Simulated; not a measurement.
# Zr3Mo (Mo on 25 % of the Zr sites, one arrangement): core-level shifts, part 3 of 3

Wanted: how composition and neighbours shift and broaden the core lines of Zr3Mo (Mo on 25 % of the Zr sites, one arrangement).

DFT, LDA, plane-wave PAW, default files, scalar-relativistic.

So far. Step 3 (Valence states): The largest force component on a free atom is 0.027 eV/Å, so the atoms are at rest for these settings too. At the Fermi level the DOS is 21.20 states/eV a cell, and on the broadened curves Zr 4d holds 70 % of the total there.

## (4) Core holes

XPS shifts tell sites apart. Each chosen atom gets a core hole in a self-consistent pass of its own.

Contents of input.yaml:

```yaml
crystal:
  lattice:
    - [-4.7102777773, 2.7194801427, 5.0262406829]
    - [-4.7102777773, 2.7194801427, -5.0262406829]
    - [-3.1401851848, -5.4389602853, 5.0262406829]
  atoms:
    - { symbol: Mo, position: [0.8578092107, 0.6050309099, 0.7928400904] }
    - { symbol: Zr, position: [0.2858500458, 0.1757545869, 0.8242129775] }
    - { symbol: Zr, position: [0.1865588956, 0.780377173, 0.565936065] }
    - { symbol: Zr, position: [0.7121187917, 0.2463748028, 0.5649100654] }
    - { symbol: Zr_h, position: [0.5938507534, 0.8689622163, 0.2783360736] }
    - { symbol: Mo_h, position: [0.0481649127, 0.3994144971, 0.3699691249] }
    - { symbol: Zr, position: [0.442232145, 0.5183924576, 0.0586663829] }
    - { symbol: Zr, position: [-0.0279713523, -0.0163940444, 0.0437301118] }
    - { symbol: Zr_h, position: [0.3607994493, 0.3386016631, 0.461824123] }
    - { symbol: Zr_h, position: [0.9141624313, 0.7734594302, 0.3950960313] }
    - { symbol: Zr, position: [0.7844946418, 0.4338549318, 0.1634683162] }
    - { symbol: Zr, position: [0.2323170295, 0.9839442869, 0.2325807976] }
    - { symbol: Mo_h, position: [0.1335623147, 0.5841762673, -0.0822290707] }
    - { symbol: Zr, position: [0.6477115361, 0.0602505829, -0.0730523405] }
    - { symbol: Mo_h, position: [0.9833423672, 0.2176255801, 0.7016671802] }
    - { symbol: Zr, position: [0.5116634939, 0.6968413249, 0.7020440715] }
kpoints:
  mp_grid: { grid: [4, 4, 6] }
scf:
  occupations: { method: fermi_dirac, width: 0.08 }
  n_extra_bands: 16
hamiltonian:
  xc: lda
  pseudopotentials: { kind: paw }
output:
  forces: true
  core_levels:
    shells: { Zr_h: "3d", Mo_h: "3d" }
    counted_from: fermi_level
    add_spin: false
```

Run with:

```bash
dft run input.yaml --threads 4 --pin off --max-ram 14336MiB --backend cpu --events-out ev --progress --plain --runs-dir out
```

Numbers of over 12 decimals in the logs are rounded to 6 here.

What it wrote:

```text
[...]
Crystal: 16 atoms, lattice volume = 343.380 Å³
Basis set: ecut = 420 eV, 6723 PW (Γ)
Bands: 116, of which v1, the nominal top of the filled ones, is band 100 counted from 1 (99 counted from 0)
Symmetry: 1 space group operations
[...]
k-points: 52 of 96 (time reversal used)
[...]
SCF iter   1: F=—  HF=-68298.831306 eV  |F-HF|=—  |Δ(HF+E_count)|=         —  Δρ=7.22e-3  dr2=2.23e-1  ethr=1.77e-3  ⟨swp⟩=6.5  Hψ=21307  notcnv=0
[...]
SCF iter   7: F=-68298.823222 eV  HF=-68298.823222 eV  |F-HF|=2.63e-8  |Δ(HF+E_count)|=   9.06e-8  Δρ=3.06e-6  dr2=4.79e-8  ethr=5.00e-11  ⟨swp⟩=6.6  Hψ=20643  notcnv=0
SCF 1 converged in 7 iterations: F = -68298.823222 eV  dr2 = 4.79e-8
[...]
── core hole 1/6: 3d of Zr_h 4 ──
── 3d of Zr_h 4: 177.678 eV over the cell without the hole, in 10 iterations ──
── core hole 2/6: 3d of Mo_h 5 ──
── 3d of Mo_h 5: 226.548 eV over the cell without the hole, in 11 iterations ──
── core hole 3/6: 3d of Zr_h 8 ──
── 3d of Zr_h 8: 177.725 eV over the cell without the hole, in 10 iterations ──
── core hole 4/6: 3d of Zr_h 9 ──
── 3d of Zr_h 9: 177.579 eV over the cell without the hole, in 10 iterations ──
── core hole 5/6: 3d of Mo_h 12 ──
── 3d of Mo_h 12: 226.439 eV over the cell without the hole, in 10 iterations ──
── core hole 6/6: 3d of Mo_h 14 ──
── 3d of Mo_h 14: 226.510 eV over the cell without the hole, in 10 iterations ──
SCF converged after 7 iterations
Free energy (F): -68298.823222 eV
[...]
Internal energy: -68298.374181 eV  (E = F + TS)
E sigma→0 (E₀):  -68298.598701 eV
Entropy (-TS):   -0.449041 eV (-28.065 meV/atom)
Fermi energy:    14.635536 eV
[...]
--- Forces (eV/Å), atoms counted from 1 ---
  atom   1  Mo       0.02075521     0.00068600    -0.01028510
  atom   2  Zr       0.00180360    -0.01275990    -0.01873133
  atom   3  Zr      -0.02262583     0.00207158    -0.00677135
  atom   4  Zr       0.00609684     0.01978640     0.01064416
  atom   5  Zr_h     0.00605629    -0.00461440    -0.00254938
  atom   6  Mo_h     0.00568555    -0.00449990     0.00221962
  atom   7  Zr       0.00628377    -0.01093064     0.00653847
  atom   8  Zr      -0.01943081     0.00279820    -0.00249240
  atom   9  Zr_h    -0.00870731    -0.00207508     0.01168595
  atom  10  Zr_h    -0.00403097     0.00555317     0.00294397
  atom  11  Zr       0.01757936     0.00506315     0.01205640
  atom  12  Zr      -0.00306359    -0.00801694    -0.01414489
  atom  13  Mo_h    -0.01816452     0.00948172     0.00592594
  atom  14  Zr      -0.00872551    -0.00060813     0.00709110
  atom  15  Mo_h     0.02674551    -0.00810768     0.00297475
  atom  16  Zr      -0.00625487     0.00618043    -0.00708518
  max |Σ_I F_I| component: 2.07e-5 eV/Å
--- Band table (eV; the first three rows and the last of 52) ---
  k-point 0: bands = [... 96 lower, 14.0142, 14.1909, 14.3333, 14.4349, 14.5654, 14.6966, 14.7715, 14.8844, ... 12 higher]
  k-point 1: bands = [... 96 lower, 14.0659, 14.1943, 14.2334, 14.4332, 14.5335, 14.6850, 14.8006, 14.9071, ... 12 higher]
  k-point 2: bands = [... 96 lower, 14.1045, 14.2333, 14.3090, 14.4189, 14.4513, 14.6640, 14.7830, 14.9102, ... 12 higher]
  k-point 51: bands = [... 96 lower, 14.4036, 14.5192, 14.5355, 14.6067, 14.7196, 14.8252, 14.8551, 14.8934, ... 12 higher]
--- Core levels from the Fermi level (as output.core_levels.counted_from types it; a hole's nearest image at 7.4 Å) ---
  the holes have no spin, as output.core_levels.add_spin types it
  atom         alike  shell      binding/eV   shift/eV difference/eV images/eV   SCF
  Zr_h 4           1     3d         177.678     +0.000       177.678         –    10
  Mo_h 5           1     3d         226.548     +0.000       226.548         –    11
  Zr_h 8           1     3d         177.725     +0.047       177.725         –    10
  Zr_h 9           1     3d         177.579     -0.099       177.579         –    10
  Mo_h 12          1     3d         226.439     -0.110       226.439         –    10
  Mo_h 14          1     3d         226.510     -0.039       226.510         –    10
  the dataset of Zr_h with a 3d hole: scattering error 0.000 eV; free atom: scalar-relativistic, large and small components
  the two lines of Zr_h's 3d: 3d3/2 +1.430 eV and 3d5/2 -0.953 eV off its levels, 2 : 3 in strength
  the dataset of Mo_h with a 3d hole: scattering error 0.005 eV; free atom: scalar-relativistic, large and small components
  the two lines of Mo_h's 3d: 3d3/2 +1.908 eV and 3d5/2 -1.272 eV off its levels, 2 : 3 in strength
```

Run time: 16 min. Hardware: 4 threads of Intel Xeon at 2.50GHz (Skylake/Cascade Lake), shared host; peak memory 2.1 GiB.

Levels are total-energy differences with one electron taken from the core. The electron goes to the Fermi level, so the difference is a binding energy from E_F. The hole's nearest image is 7.4 Å away, and the holes carry no spin, so absolute levels are rough.

| atom | region | shell | level (eV) | shift (eV) | j lines (eV) | doubts |
| --- | --- | --- | --- | --- | --- | --- |
| Zr5 | - | 3d | 177.68 | +0.10 | 179.11 / 176.72 | - |
| Mo6 | - | 3d | 226.55 | +0.04 | 228.46 / 225.28 | - |
| Zr9 | - | 3d | 177.72 | +0.15 | 179.15 / 176.77 | - |
| Zr10 | - | 3d | 177.58 | +0.00 | 179.01 / 176.63 | - |
| Mo13 | - | 3d | 226.44 | -0.07 | 228.35 / 225.17 | - |
| Mo15 | - | 3d | 226.51 | +0.00 | 228.42 / 225.24 | - |

Levels of p, d and f shells are means over their two j lines, weighted by degeneracy; the splitting comes from the atom's own solve. Shifts count from the last listed atom of each element.

The Zr 3d lines of the listed atoms alone (other atoms of the cell aren't counted), as Gaussians 0.8 eV wide, no depth weighting. Table of intensity by Zr 3d level; read off at these points:

| Zr 3d level (eV) | intensity (%) |
| --- | --- |
| 175.250 | 0.0137 |
| 175.500 | 0.222 |
| 175.750 | 2.14 |
| 176.000 | 12.3 |
| 176.250 | 41.6 |
| 176.500 | 83.4 |
| 176.699 | 100.0 |
| 176.750 | 99.3 |
| 177.000 | 69.9 |
| 177.250 | 29.1 |
| 177.500 | 7.16 |
| 177.750 | 1.07 |
| 178.000 | 0.548 |
| 178.250 | 3.46 |
| 178.500 | 15.5 |
| 178.750 | 41.0 |
| 179.000 | 64.4 |
| 179.081 | 66.7 |
| 179.250 | 59.9 |
| 179.500 | 33.0 |
| 179.750 | 10.7 |
| 180.000 | 2.06 |
| 180.250 | 0.233 |
| 180.500 | 0.0155 |

The Mo 3d lines of the listed atoms alone (other atoms of the cell aren't counted), as Gaussians 0.8 eV wide, no depth weighting. Intensity against Mo 3d level; read off at these points:

| Mo 3d level (eV) | intensity (%) |
| --- | --- |
| 223.750 | 0.00945 |
| 224.000 | 0.167 |
| 224.250 | 1.74 |
| 224.500 | 10.6 |
| 224.750 | 38.1 |
| 225.000 | 80.4 |
| 225.219 | 100.0 |
| 225.250 | 99.8 |
| 225.500 | 72.8 |
| 225.750 | 31.2 |
| 226.000 | 7.86 |
| 226.250 | 1.16 |
| 226.500 | 0.101 |
| 226.750 | 0.00566 |
| 227.000 | 0.0149 |
| 227.250 | 0.225 |
| 227.500 | 2.02 |
| 227.750 | 10.6 |
| 228.000 | 32.9 |
| 228.250 | 60.0 |
| 228.404 | 66.7 |
| 228.500 | 64.2 |
| 228.750 | 40.5 |
| 229.000 | 15.0 |
| 229.250 | 3.25 |
| 229.500 | 0.415 |
| 229.750 | 0.0309 |

## (5) Z+1 stand-in on atom 5

System of this step: Zr11NbMo4. The cell holds 16 atoms: 4 Mo, 11 Zr and 1 Nb. Its edges and angles: a = 7.406 Å, b = 7.406 Å, c = 8.044 Å, α = 115.1°, β = 64.9°, γ = 85.5°. It derives from Zr and Mo.

An atom with a screened core hole acts much like the next element, so swapping it gives a second estimate of the shift between sites.

Contents of input.yaml:

```yaml
crystal:
  lattice:
    - [-4.7102777773, 2.7194801427, 5.0262406829]
    - [-4.7102777773, 2.7194801427, -5.0262406829]
    - [-3.1401851848, -5.4389602853, 5.0262406829]
  atoms:
    - { symbol: Mo, position: [0.8578092107, 0.6050309099, 0.7928400904] }
    - { symbol: Zr, position: [0.2858500458, 0.1757545869, 0.8242129775] }
    - { symbol: Zr, position: [0.1865588956, 0.780377173, 0.565936065] }
    - { symbol: Zr, position: [0.7121187917, 0.2463748028, 0.5649100654] }
    - { symbol: Nb, position: [0.5938507534, 0.8689622163, 0.2783360736] }
    - { symbol: Mo, position: [0.0481649127, 0.3994144971, 0.3699691249] }
    - { symbol: Zr, position: [0.442232145, 0.5183924576, 0.0586663829] }
    - { symbol: Zr, position: [-0.0279713523, -0.0163940444, 0.0437301118] }
    - { symbol: Zr, position: [0.3607994493, 0.3386016631, 0.461824123] }
    - { symbol: Zr, position: [0.9141624313, 0.7734594302, 0.3950960313] }
    - { symbol: Zr, position: [0.7844946418, 0.4338549318, 0.1634683162] }
    - { symbol: Zr, position: [0.2323170295, 0.9839442869, 0.2325807976] }
    - { symbol: Mo, position: [0.1335623147, 0.5841762673, -0.0822290707] }
    - { symbol: Zr, position: [0.6477115361, 0.0602505829, -0.0730523405] }
    - { symbol: Mo, position: [0.9833423672, 0.2176255801, 0.7016671802] }
    - { symbol: Zr, position: [0.5116634939, 0.6968413249, 0.7020440715] }
kpoints:
  mp_grid: { grid: [4, 4, 6] }
scf:
  occupations: { method: fermi_dirac, width: 0.08 }
  n_extra_bands: 16
hamiltonian:
  xc: lda
  pseudopotentials: { kind: paw }
output:
  forces: true
  stress: true
```

What it wrote:

```text
[...]
Crystal: 16 atoms, lattice volume = 343.380 Å³
Basis set: ecut = 420 eV, 6723 PW (Γ)
Bands: 117, of which v1, the nominal top of the filled ones, is band 101 counted from 1 (100 counted from 0)
Symmetry: 1 space group operations
[...]
k-points: 52 of 96 (time reversal used)
[...]
SCF iter   1: F=—  HF=-68663.345704 eV  |F-HF|=—  |Δ(HF+E_count)|=         —  Δρ=7.18e-3  dr2=2.14e-1  ethr=1.77e-3  ⟨swp⟩=6.3  Hψ=21480  notcnv=0
[...]
SCF iter   7: F=-68663.338192 eV  HF=-68663.338192 eV  |F-HF|=2.63e-8  |Δ(HF+E_count)|=   1.04e-7  Δρ=3.15e-6  dr2=5.01e-8  ethr=4.98e-11  ⟨swp⟩=4.0  Hψ=18986  notcnv=0
SCF 1 converged in 7 iterations: F = -68663.338192 eV  dr2 = 5.01e-8
[...]
SCF converged after 7 iterations
Free energy (F): -68663.338192 eV
[...]
Internal energy: -68662.881949 eV  (E = F + TS)
E sigma→0 (E₀):  -68663.110071 eV
Entropy (-TS):   -0.456243 eV (-28.515 meV/atom)
Fermi energy:    14.606114 eV
[...]
--- Forces (eV/Å), atoms counted from 1 ---
  atom   1  Mo    -0.05352525    -0.22864462    -0.01444988
  atom   2  Zr     0.06487926     0.10556210     0.01777885
  atom   3  Zr    -0.13400741     0.26072410     0.04932959
  atom   4  Zr     0.21115939     0.02072298    -0.00099849
  atom   5  Nb     0.17345199     0.05141776     0.00700728
  atom   6  Mo     0.04956105     0.06618373    -0.01503438
  atom   7  Zr    -0.36089393    -0.03172093    -0.02767706
  atom   8  Zr     0.13717447    -0.36705118    -0.07761165
  atom   9  Zr     0.09657174     0.02113646     0.29586903
  atom  10  Zr     0.10894668    -0.00211764    -0.40958355
  atom  11  Zr    -0.21434371     0.02132000    -0.35583302
  atom  12  Zr    -0.12516781     0.03661180     0.43789089
  atom  13  Mo    -0.02273784     0.02259142     0.01425974
  atom  14  Zr    -0.04942329    -0.02802502     0.11169463
  atom  15  Mo     0.04403748     0.00738852     0.00791361
  atom  16  Zr     0.07430018     0.04390382    -0.04052999
  max |Σ_I F_I| component: 2.56e-5 eV/Å
--- Stress (GPa, compression-positive) ---
       -4.553941       0.033279      -0.013481
        0.033279     -14.564730       0.697840
       -0.013481       0.697840     -11.478993
  P = ⅓ Tr σ = -10.1992 GPa (-101.992 kbar)
```

Wall time 67 s (4 threads); peak memory 1.9 GiB.

Numbers from this step:

| Quantity | Value |
| --- | --- |
| free energy | -68663.3382 eV |
| energy at zero smearing | -68663.1101 eV |
| smearing term TS | 0.4562 eV |
| Fermi energy | 14.61 eV |
| pressure | -10.20 GPa |

Forces of up to 0.46 eV/Å remain, so this geometry is not at rest at this level. At -10.2 GPa the cell is away from the equilibrium volume of this level: left free, it would shrink.

## (6) Z+1 stand-in on atom 10

System of this step: Zr11NbMo4. The cell holds 16 atoms: 4 Mo, 11 Zr and 1 Nb. Its edges and angles: a = 7.406 Å, b = 7.406 Å, c = 8.044 Å, α = 115.1°, β = 64.9°, γ = 85.5°. It derives from Zr and Mo.

The same swap on atom 10.

Edit input.yaml of step 5 so:

```diff
@@ -10,3 +10,3 @@
     - { symbol: Zr, position: [0.7121187917, 0.2463748028, 0.5649100654] }
-    - { symbol: Nb, position: [0.5938507534, 0.8689622163, 0.2783360736] }
+    - { symbol: Zr, position: [0.5938507534, 0.8689622163, 0.2783360736] }
     - { symbol: Mo, position: [0.0481649127, 0.3994144971, 0.3699691249] }
@@ -15,3 +15,3 @@
     - { symbol: Zr, position: [0.3607994493, 0.3386016631, 0.461824123] }
-    - { symbol: Zr, position: [0.9141624313, 0.7734594302, 0.3950960313] }
+    - { symbol: Nb, position: [0.9141624313, 0.7734594302, 0.3950960313] }
     - { symbol: Zr, position: [0.7844946418, 0.4338549318, 0.1634683162] }
```

What it wrote:

```text
[...]
Crystal: 16 atoms, lattice volume = 343.380 Å³
Basis set: ecut = 420 eV, 6723 PW (Γ)
Bands: 117, of which v1, the nominal top of the filled ones, is band 101 counted from 1 (100 counted from 0)
Symmetry: 1 space group operations
[...]
k-points: 52 of 96 (time reversal used)
[...]
atom  13  Mo    -0.12537029    -0.34315744     0.06337662
  atom  14  Zr     0.06564408     0.16592753     0.00871384
  atom  15  Mo    -0.01830168     0.04688042    -0.01128225
  atom  16  Zr    -0.09747743     0.26372423    -0.02573983
  max |Σ_I F_I| component: 1.58e-5 eV/Å
--- Stress (GPa, compression-positive) ---
       -4.648143      -0.150494       0.076297
       -0.150494     -14.643463       1.076607
        0.076297       1.076608     -11.490804
  P = ⅓ Tr σ = -10.2608 GPa (-102.608 kbar)
[key lines of the parts left out:]
SCF converged after 7 iterations
Free energy (F): -68663.447464 eV
Fermi energy:    14.607320 eV
```

Run time: 69 s. Hardware: 4 threads; peak memory 1.9 GiB.

Numbers from this step:

- free energy: -68663.4475 eV
- energy at zero smearing: -68663.2225 eV
- smearing term TS: 0.4499 eV
- pressure: -10.26 GPa

The run ends at a pressure of -10.26 GPa, with forces up to 0.57 eV/Å.

## (7) What came out

| Item | Value |
| --- | --- |
| shift of Zr5 against Zr10 | +0.11 eV by Z+1, +0.10 eV by core holes |
| spread of the Zr level over the listed sites | 0.15 eV |
| spread of the Mo level over the listed sites | 0.11 eV |
| strongest listed peak within 13 eV of the zero, at 1486.7 eV | 1.7 eV binding, led by Mo 4d |
| strongest listed peak within 13 eV of the zero, at 21.2 eV | 0.5 eV binding, mostly Zr 4d |
| Mo 4d centre of the filled part | -1.99 eV (5.3 states an atom) |
| Zr 4d centre of the filled part | -1.80 eV (3.2 states an atom) |

In words: Over the listed sites the core levels spread as follows: Zr 0.15 eV and Mo 0.11 eV. At 21.2 eV the valence spectrum has its highest listed peaks within 10.8 eV at 0.5 eV (Zr 4d) and 1.6 eV (Zr 4d). At 1486.7 eV the valence spectrum has its highest listed peaks within 13 eV at 0.5 eV (Zr 4d) and 1.7 eV (mixed, Mo 4d leading), and the deeper Zr 4p line at 26.4 eV is higher still (without the spin–orbit splitting that a measurement shows). The shell named is the one with most of the intensity, cross sections included, not always the one with most states there. Shifts mix charge transfer, volume and screening, so their sign doesn't give the direction of charge flow by itself.

[Logs are printed without paths, hosts, clocks, repeated set-up lines and the standing remarks that a program may print on its own settings, such as how far it seeks lower states.]

[Hosts, paths, dates, database ids (printed as entryN), source tags and the programs' standing remarks are cut or masked in the printed files.]

[Maps of the electrostatic potential energy from the program leave out the sawtooth potential of an applied field or a dipole correction, so their vacuum need not be flat; work functions include it.]
